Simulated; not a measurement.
# The gap of HfS2/HfS2/HfS2 (1T multilayer): a ladder of methods and an error budget, part 2 of 2

Wanted: the gap of HfS2/HfS2/HfS2 (1T multilayer) by functionals, hybrids and G0W0, carried to the basis limit, with what remains uncertain.

Density functionals, hybrids, G0W0, plane waves, PAW. Known limits of the many-body steps: not at the basis limit; coarse mesh for a sheet; no spin-orbit coupling.

So far. Step 3 (PBE bands): The gap is indirect, with the least direct gap 0.81 eV higher. Step 4 (PBE+SOC): The gap stands −0.06 eV against PBE.

### 5. HSE06

The screened hybrid is the usual rung above semilocal functionals: a quarter of exact exchange, cut off beyond a few ångström.

This step: DFT, HSE06, plane waves, PAW; PAW set soft_1.

input.yaml reads:

```yaml
crystal:
  lattice:
    - [3.6143115939, 0.0, 0.0]
    - [-1.8071557969, 3.1300856575, 0.0]
    - [0.0, 0.0, 52.1]
  atoms:
    - { symbol: Hf, position: [0.0, 0.0, 0.3890936916] }
    - { symbol: S, position: [0.3333333333, 0.6666666667, 0.4169792864] }
    - { symbol: S, position: [0.6666666667, 0.3333333333, 0.3611506974] }
    - { symbol: Hf, position: [0.0, 0.0, 0.5] }
    - { symbol: S, position: [0.3333333333, 0.6666666667, 0.5278709897] }
    - { symbol: S, position: [0.6666666667, 0.3333333333, 0.4721290103] }
    - { symbol: Hf, position: [0.0, 0.0, 0.6109063084] }
    - { symbol: S, position: [0.3333333333, 0.6666666667, 0.6388493026] }
    - { symbol: S, position: [0.6666666667, 0.3333333333, 0.5830207136] }
  periodic: [true, true, false]
kpoints:
  mp_grid: { grid: [6, 6, 1] }
  band_path:
    path:
      - [0.0, 0.0, 0.0]
      - [0.5, 0.0, 0.0]
      - [0.3333333333, 0.3333333333, 0.0]
      - [0.25, 0.0, 0.0]
    npoints: 1
hamiltonian:
  xc: hse06
  pseudopotentials: { kind: paw, paw: { folder: soft_1 } }
scf:
  occupations: { method: fixed }
  n_extra_bands: 7
output:
  eigenvalues: true
```

Run with:

```console
> dft run input.yaml --threads 3 --pin off --max-ram 92160MiB --backend cuda --events-out ev --progress --plain --runs-dir out --devices 1 --max-vram 13GiB
```

Numbers of over 12 decimals in the logs are rounded to 6 here.

Output:

```text
[...]
GPUs: using 1 of 1 available (devices: 1).
[...]
davidson cushion auto → on  (no smearing: the cushion is to keep the highest requested band from converging to the state above it; pin scf.eigensolver.cushion to override)
[...]
GPU FFT provider: cuFFT
GPU libraries: cuBLAS 13.8.2, cuFFT 12.4.0, cuSOLVER 12.3.4
Crystal: 9 atoms, lattice volume = 589.413 Å³
Basis set: ecut = 420 eV, 11395 PW (Γ)
[...]
k-point 0: bands = [... 53 lower, -7.0073, -7.0073, -6.9564, -6.9564, -4.0131, -4.0131, -3.9818, -3.9818, ... 3 higher]
  k-point 1: bands = [... 53 lower, -7.6185, -7.5428, -7.4821, -7.0774, -4.1929, -4.1589, -4.1450, -3.1726, ... 3 higher]
  k-point 2: bands = [... 53 lower, -8.1628, -8.0718, -8.0167, -7.6632, -4.7899, -4.7403, -4.7028, -2.1616, ... 3 higher]
  k-point 6: bands = [... 53 lower, -9.0659, -8.9494, -8.9494, -8.8411, -3.2564, -3.1445, -3.0611, -2.4709, ... 3 higher]
  the weakly bound empty levels are not read free of the cell's end (exact_exchange)
[key lines of the parts left out:]
Free energy (F): -52597.935911 eV
Fermi energy:    -6.956404 eV
```

The job ended after 53 s (1 × NVIDIA H100 80GB HBM3 (shared by 6 runs) with 3 threads of AMD EPYC 7R13 (Zen 3), shared host; peak memory 1.9 GiB).

Numbers from this step:

| Item | Value |
| --- | --- |
| gap | 1.933 eV |
| valence top at | Γ |
| conduction bottom at | M |
| least direct gap | 2.833 eV |
| ionisation potential (top face) | 6.956 eV |
| electron affinity (top face) | 5.023 eV |

The gap stands +0.83 eV against PBE.

### 6. G0W0, 6×6×1 mesh, 313 empty bands, screening to 38 eV, PAW set soft_1 files

Now the one-shot GW correction: screening in the RPA, then the self-energy of the levels asked for. This step takes PAW set soft_1 files.

This step: G0W0 on PBE, plane waves, PAW; PAW set soft_1.

Changes to input.yaml since step 5:

```diff
@@ -18,11 +18,4 @@
   mp_grid: { grid: [6, 6, 1] }
-  band_path:
-    path:
-      - [0.0, 0.0, 0.0]
-      - [0.5, 0.0, 0.0]
-      - [0.3333333333, 0.3333333333, 0.0]
-      - [0.25, 0.0, 0.0]
-    npoints: 1
 hamiltonian:
-  xc: hse06
+  xc: pbe
   pseudopotentials: { kind: paw, paw: { folder: soft_1 } }
@@ -30,4 +23,7 @@
   occupations: { method: fixed }
-  n_extra_bands: 7
-output:
-  eigenvalues: true
+gw:
+  n_empty_bands: 313
+  ecut_chi: 38
+  qp_bands: [v3, c3]
+  qp_kpoints: band_edges
+  screening: { model: contour_deformation }
```

Output:

```text
GPUs: using 1 of 1 available (devices: 1).
[...]
GPU FFT provider: cuFFT
GPU libraries: cuBLAS 13.8.2, cuFFT 12.4.0, cuSOLVER 12.3.4
Crystal: 9 atoms, lattice volume = 589.413 Å³
Basis set: ecut = 420 eV, 11395 PW (Γ)
Bands: 69, of which v1, the nominal top of the filled ones, is band 57 counted from 1 (56 counted from 0)
Symmetry: 12 space group operations
[...]
k-points: 7 of 36
[...]
1    56     -6.8014   -17.9999     2.4125   -15.4194  0.7357    -6.9702    -6.9694  root
[...]
3    57     -7.2504   -18.2274     2.5844   -15.4758  0.7335    -7.4184    -7.4176  root
     3    58     -5.2096   -10.2123    -3.5432   -14.4892  0.7572    -4.4619    -4.4759  root
     3    59     -5.1391   -10.3423    -3.4930   -14.6018  0.7535    -4.3562    -4.3726  root
     3    60     -5.1064   -10.3972    -3.4937   -14.6491  0.7555    -4.3327    -4.3482  root
[key lines of the parts left out:]
SCF converged after 11 iterations
Free energy (F): -52592.989100 eV
Fermi energy:    -6.312516 eV
```

It took 35 s on 1 × NVIDIA H100 80GB HBM3 (shared by 6 runs) with 3 threads; peak memory 1.9 GiB.

Numbers from this step:

```yaml
bands_summed: 370
plane_waves_in_the_screening_matrix: 299
g0w0_gap_on_the_mesh: 1.898 eV
k_of_the_valence_top: 0, 0, 0
k_of_the_conduction_bottom: 0, -0.5, 0
starting_gap_on_the_mesh: 1.103 eV
least_direct_g0w0_gap_on_the_computed_points: 2.832 eV
```

The gap on the mesh goes from 1.10 eV to 1.90 eV, a correction of +0.80 eV. Between the two edge states, bare exchange in place of the xc potential would open the gap by 6.54 eV, and correlation takes back 5.74 eV.

### 7. G0W0, 6×6×1 mesh, 783 empty bands, screening to 70 eV, PAW set soft_1 files

Another rung: the empty bands reach about as high as the screening cutoff, so the two stay in balance.

Changes to input.yaml since step 6:

```diff
@@ -23,5 +23,6 @@
   occupations: { method: fixed }
+  convergence: { dr2_threshold: 1.0e-10 }
 gw:
-  n_empty_bands: 313
-  ecut_chi: 38
+  n_empty_bands: 783
+  ecut_chi: 70.0
   qp_bands: [v3, c3]
```

Output:

```text
GPUs: using 1 of 1 available (devices: 1).
[...]
GPU FFT provider: cuFFT
GPU libraries: cuBLAS 13.8.2, cuFFT 12.4.0, cuSOLVER 12.3.4
Crystal: 9 atoms, lattice volume = 589.413 Å³
Basis set: ecut = 420 eV, 11395 PW (Γ)
Bands: 69, of which v1, the nominal top of the filled ones, is band 57 counted from 1 (56 counted from 0)
Symmetry: 12 space group operations
[...]
k-points: 7 of 36
[...]
GPU buffer pool allocated for 225000 grid points (all kernels)
[...]
SCF iter   1: F=—  HF=-52595.586385 eV  |F-HF|=—  |Δ(HF+E_count)|=         —  Δρ=3.07e-2  dr2=8.85e0  ethr=3.10e-3  ⟨swp⟩=7.0  Hψ=2337  notcnv=0  defer=59
[...]
SCF iter  15: F=-52592.989100 eV  HF=-52592.989100 eV  |F-HF|=3.93e-10  |Δ(HF+E_count)|=  4.37e-10  Δρ=4.25e-8  dr2=1.09e-11  ethr=1.00e-12  ⟨swp⟩=4.0  Hψ=1408  notcnv=0
SCF 1 converged in 15 iterations: F = -52592.989100 eV  dr2 = 1.09e-11
[...]
WARN: eigensolver did not converge (k=3): 2 band(s) unlocked after 6 eigensolves, warm-restarted (20 sweeps on the last) at ethr=1.36e-11 eV (storage-precision floor; scheduled 1.00e-12 eV) (lowest unlocked band 843, counted from 0; max residual 2.19e-4 eV among the unlocked bands, 2.19e-4 eV over every band; other slots of this pass that fall short are told together in one closing line; warning suppressed until the next SCF loop or pass starts)
G₀W₀ screening: q 1/7
[... further progress lines ...]
SCF converged after 15 iterations
Free energy (F): -52592.989100 eV
[...]
Internal energy: -52592.989100 eV  (E = F + TS)
E sigma→0 (E₀):  -52592.989100 eV
Fermi energy:    -6.312496 eV
[...]
--- Band table (eV; the first three rows and the last of 7) ---
  k-point 0: bands = [... 53 lower, -6.3593, -6.3593, -6.3125, -6.3125, -4.3222, -4.3222, -4.2937, -4.2937, ... 8 higher]
  k-point 1: bands = [... 53 lower, -6.9476, -6.8794, -6.8014, -6.4318, -4.4606, -4.4343, -4.4247, -3.5342, ... 8 higher]
  k-point 2: bands = [... 53 lower, -7.4008, -7.3186, -7.2808, -6.9537, -5.0072, -4.9529, -4.9109, -2.6377, ... 8 higher]
  k-point 6: bands = [... 53 lower, -8.1802, -8.1195, -8.1195, -7.9678, -3.6185, -3.5284, -3.4629, -2.8990, ... 8 higher]
[...]
band pass: the eigensolver left bands unlocked in 1 slot; of largest residual, k=3: 1 band unlocked, the lowest band 844 (counted from 1), max residual 8.17e-5 eV over all its bands; `*` marks the rows of those k-points, and any row can be off: every row's sums read bands of every k-point
[...]
0    55     -6.3593   -18.6298     1.9049   -16.3398  0.7372    -6.7481    -6.7444  root
     0    56     -6.3125   -18.6690     1.8937   -16.4075  0.7399    -6.6835    -6.6803  root
     0    57     -6.3125   -18.6690     1.8937   -16.4075  0.7399    -6.6835    -6.6803  root
     0    58     -4.3222   -10.7344    -4.4918   -15.8553  0.7454    -3.6811    -3.6932  root
     0    59     -4.3222   -10.7344    -4.4918   -15.8553  0.7454    -3.6811    -3.6932  root
     0    60     -4.2937   -10.7716    -4.4847   -15.9098  0.7417    -3.6265    -3.6403  root
     1    55     -6.8794   -18.1890     1.8469   -15.9597  0.7362    -7.2657    -7.2619  root
     1    56     -6.8014   -17.9999     2.1466   -15.4194  0.7268    -7.2409    -7.2353  root
     1    57     -6.4318   -18.2415     2.0124   -15.8647  0.7334    -6.7996    -6.7962  root
     1    58     -4.4606   -10.4728    -4.2434   -15.2940  0.7472    -3.8732    -3.8829  root
     1    59     -4.4343   -10.4788    -4.2580   -15.3372  0.7434    -3.8229    -3.8340  root
     1    60     -4.4247   -10.4768    -4.2710   -15.3404  0.7441    -3.8214    -3.8322  root
     2    55     -7.3186   -18.4254     2.2004   -15.7786  0.7311    -7.7711    -7.7651  root
     2    56     -7.2808   -17.9972     2.3367   -15.2036  0.7181    -7.7451    -7.7376  root
     2    57     -6.9537   -18.2442     2.2019   -15.6405  0.7274    -7.3602    -7.3555  root
     2    58     -5.0072   -10.0780    -3.9648   -14.5612  0.7511    -4.4819    -4.4887  root
     2    59     -4.9529   -10.1660    -3.9143   -14.6249  0.7475    -4.4004    -4.4083  root
     2    60     -4.9109   -10.3091    -3.8999   -14.7436  0.7487    -4.3689    -4.3764  root
     3    55     -7.4093   -18.6136     2.3896   -15.7326  0.7263    -7.9082    -7.9007  root *
     3    56     -7.3136   -18.6910     2.3608   -15.8617  0.7310    -7.7886    -7.7820  root *
     3    57     -7.2504   -18.2273     2.3192   -15.4758  0.7245    -7.6887    -7.6827  root *
     3    58     -5.2097   -10.2123    -3.7789   -14.4893  0.7512    -4.7057    -4.7117  root *
     3    59     -5.1391   -10.3423    -3.7305   -14.6018  0.7472    -4.6028    -4.6100  root *
     3    60     -5.1064   -10.3972    -3.7355   -14.6491  0.7490    -4.5834    -4.5900  root *
```

The job ended after 42 s (1 × NVIDIA H100 80GB HBM3 (shared by 6 runs) with 3 threads; peak memory 3.1 GiB; 67 s of CPU time).

This step gave:

```yaml
bands_summed: 840
plane_waves_in_the_screening_matrix: 845
q_points_in_the_mesh: 36
g0w0_gap_on_the_mesh: 1.969 eV
k_of_the_valence_top: 0, 0, 0
k_of_the_conduction_bottom: 0, -0.5, 0
starting_gap_on_the_mesh: 1.103 eV
z_at_the_valence_top: 0.7399
z_at_the_conduction_bottom: 0.7512
least_direct_g0w0_gap_on_the_computed_points: 2.867 eV
```

Against the run with 6×6×1 mesh, 313 empty bands, screening to 38 eV, PAW set soft_1 files, the gap moves by +0.07 eV.

Limits: finite bands, cutoff and mesh; coarse mesh for a sheet; no spin-orbit coupling. v1 is the top filled band, c1 the lowest empty one. Levels before and after the correction, in eV, zero at the valence-band top of each column:

```
           conduction bottom  valence top
Kohn-Sham               1.10         0.00
     G0W0               1.97         0.00
```

```
                   level  occupation  energy (eV)
Kohn-Sham           Γ v3           2       -0.047
Kohn-Sham        Γ v2-v1           2        0.000
Kohn-Sham        Γ c1-c2           0        1.990
Kohn-Sham           Γ c3           0        2.019
Kohn-Sham  (0 -0.5 0) v3           2       -1.097
Kohn-Sham  (0 -0.5 0) v2           2       -1.001
Kohn-Sham  (0 -0.5 0) v1           2       -0.938
Kohn-Sham  (0 -0.5 0) c1           0        1.103
Kohn-Sham  (0 -0.5 0) c2           0        1.173
Kohn-Sham  (0 -0.5 0) c3           0        1.206
     G0W0           Γ v3           2       -0.064
     G0W0        Γ v2-v1           2        0.000
     G0W0        Γ c1-c2           0        2.987
     G0W0           Γ c3           0        3.040
     G0W0  (0 -0.5 0) v3           2       -1.220
     G0W0  (0 -0.5 0) v2           2       -1.102
     G0W0  (0 -0.5 0) v1           2       -1.002
     G0W0  (0 -0.5 0) c1           0        1.969
     G0W0  (0 -0.5 0) c2           0        2.070
     G0W0  (0 -0.5 0) c3           0        2.090
```

The parts of the quasiparticle energy at the two band edges (eV; QP = start + Σx + Σc − Vxc):

```
      run               edge  start      Σx     Σc     Vxc     Z     QP
370 bands        valence top  -6.31  -18.67   2.20  -16.41  0.75  -6.37
370 bands  conduction bottom  -5.21  -10.21  -3.54  -14.49  0.76  -4.48
840 bands        valence top  -6.31  -18.67   1.89  -16.41  0.74  -6.68
840 bands  conduction bottom  -5.21  -10.21  -3.78  -14.49  0.75  -4.71
```

### 8. The ladder

Times are wall times on 1 × NVIDIA H100 80GB HBM3 (shared by 6 runs) with 3 threads of AMD EPYC 7R13 (Zen 3), shared host, good to a factor of about two. G0W0 rows are gaps on the mesh, lowered by the amount that the mesh misses the start's edges, a rough step that assumes the same correction there.

```
                     level  gap (eV)  least direct gap (eV)   time
                       PBE      1.10                   1.91  7.7 s
                   PBE+SOC      1.04                   1.91  9.5 s
                     HSE06      1.93                   2.83   53 s
G0W0@PBE (313 empty bands)      1.90                      -   35 s
G0W0@PBE (783 empty bands)      1.97                      -   42 s
```

### 9. Adding up the best estimate

```
                                                                   term      eV  running total (eV)
                                             G0W0 on the mesh, top rung   1.969               1.969
to the limit, by a line in one over the bands through the two top rungs  +0.056               2.024
                                            spin-orbit change, from PBE  −0.063               1.961
```

### 10. Outcome

```yaml
pbe_gap: 1.10 eV, indirect
hse06: 1.93 eV
g0w0_top_rung_on_the_mesh: 1.97 eV
best_estimate_g0w0_pbe_with_spin_orbit_change: 1.96 eV
gw_settings_of_the_top_rung: 6×6×1 mesh, 783 empty bands, screening to 70 eV, PAW set soft_1 files
known_limits: one-shot GW, static lattice; one k mesh, untested; coarse mesh for a sheet
```

In words: The best estimate for G0W0@PBE is 1.96 eV, indirect by PBE+SOC, against 1.04 eV at the start (both with spin-orbit coupling). The limit rests on the two highest rungs, unchecked by another pair. Among the functionals HSE06 comes nearest: −0.09 eV from the estimate without its spin-orbit term (2.02 eV). All runs took 2.7 min, 48 % of it in G0W0. The mesh in the plane is coarse for a sheet; gap and any exciton binding can still move on denser ones.

[Paths, hosts, dates, memory and timing lines, banners, echoed tables and standing remarks are left out of the program output.]

[Logs are printed without paths, hosts, clocks, repeated set-up lines and the standing remarks that a program may print on its own settings, such as how far it seeks lower states.]

[Runs of the session that timed out or met a known fault of the program may be left out.]

[Cells called generated may have been cut or substituted from an entry of the Crystallography Open Database or the Materials Project.]

[Hosts, paths, dates, database ids (printed as entryN), source tags and the programs' standing remarks are cut or masked in the printed files.]
